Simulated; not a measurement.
An input for the program (SnSeS (1T monolayer)):

```yaml
crystal:
  lattice:
    - [3.7481287437, 0.0, 0.0]
    - [-1.8740643718, 3.2459747087, 0.0]
    - [0.0, 0.0, 29.4]
  atoms:
    - { symbol: Sn, position: [0.0, 0.0, 0.5026622062] }
    - { symbol: S, position: [0.3333333333, 0.6666666667, 0.5523845853] }
    - { symbol: Se, position: [0.6666666667, 0.3333333333, 0.4476154147] }
  periodic: [true, true, false]
kpoints:
  mp_grid: { grid: [6, 6, 1] }
hamiltonian:
  xc: pbe
  pseudopotentials: { kind: paw, paw: { folder: soft_1 } }
scf:
  occupations: { method: fixed }
gw:
  n_empty_bands: 175
  ecut_chi: 36
  qp_bands: [v2, c2]
  qp_kpoints: band_edges
  screening: { model: contour_deformation }
```

```sh
dft run input.yaml --threads 4 --pin off --max-ram 17510MiB --backend cpu --events-out ev --progress --plain --runs-dir out
```

Q: How long will it take on 4 threads of Arm Neoverse V1, shared host, and how much memory?

It took 62 s; on shared hardware allow 31 s to 2.1 min. Peak host memory was 1.7 GiB. The sizes that set the cost: 7023 plane waves a state, 7 irreducible k points, 193 bands summed, 167 plane waves in the screening and 10 SCF cycles.

The screening grows as filled bands × empty bands × pairs of k points, times the square of the screening basis for the matrix.

[Paths, hosts, dates, memory and timing lines, banners, echoed tables and standing remarks are left out of the program output.]

[Logs are printed without paths, hosts, clocks, repeated set-up lines and the standing remarks that a program may print on its own settings, such as how far it seeks lower states.]

[Runs of the session that timed out or met a known fault of the program may be left out.]

[Cells called generated may have been cut or substituted from an entry of the Crystallography Open Database or the Materials Project.]

[Hosts, paths, dates, database ids (printed as entryN), source tags and the programs' standing remarks are cut or masked in the printed files.]
